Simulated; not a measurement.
## InGe2 (built on the sites of a database entry of ScSi2): phonons and vibrational spectra

It takes space group P6/mmm (No. 191, hexagonal). Conventional cell: a = 4.481 Å, b = 4.481 Å, c = 4.179 Å, α = 90.00°, β = 90.00°, γ = 120.00°. Nearest to In lie 12 Ge at 3.33 Å. Nearest to Ge lie 3 Ge at 2.59 Å and 6 In at 3.33 Å. Farther neighbours are not listed.

```yaml
method: DFT PBE, scalar-relativistic, plane waves, norm-conserving pseudopotentials
program: unnamed code
settings_of_one_run: cutoff 1061.24 eV, 12×12×12 k-mesh, 1×1×2 q-mesh, Methfessel-Paxton occupations, smearing width 0.2 eV
cost: 5 runs, 6.9 min in all on 8 threads of Arm Neoverse V2, shared host (the runs of this entry)
notes: The structure was built from a prototype and need not be the compound’s stable phase. The program’s warnings: eigensolver not converged and vibrations at or below zero. The q mesh is too sparse to interpolate, so only the solved wavevectors are given. With no gap, or one that is small against the smearing, the frequencies hang on the k mesh and the smearing, most of all near Kohn anomalies. The phonon runs are without spin polarisation, although the cell has an odd electron count. A phonon run warned that its eigensolver left some bands unconverged in a pass. The starting cell was built on a prototype and not taken from a measurement, so the phase need not exist. These are harmonic frequencies at zero temperature: anharmonic shifts, linewidths and thermal expansion are left out.
space_group_after_relaxation_within_0p01_a: P6/mmm
volume_per_atom: 24.2 Å³
electronic_character: no gap on this mesh
highest_optical_mode_at_the_zone_centre_no_lo_to_term: 204 cm⁻¹
lowest_optical_zone_centre_mode: -49.6 cm⁻¹
lowest_mode_on_the_q_mesh_acoustic_modes_at_gamma_apart: -62.1 cm⁻¹
imaginary_modes_on_the_1x1x2_q_mesh: yes
```

Modes are clearly imaginary (beyond 10i cm⁻¹) at 2 of the 2 irreducible wavevectors, most at q = (0, 0, -0.5) (62.1i cm⁻¹), so this structure is not a minimum of the energy. The optical modes at Γ span -50 to 204 cm⁻¹ (negative means imaginary).

[Logs are printed without paths, hosts, clocks, repeated set-up lines and the standing remarks that a program may print on its own settings, such as how far it seeks lower states.]

[Hosts, paths, dates, database ids (printed as entryN), source tags and the programs' standing remarks are cut or masked in the printed files.]
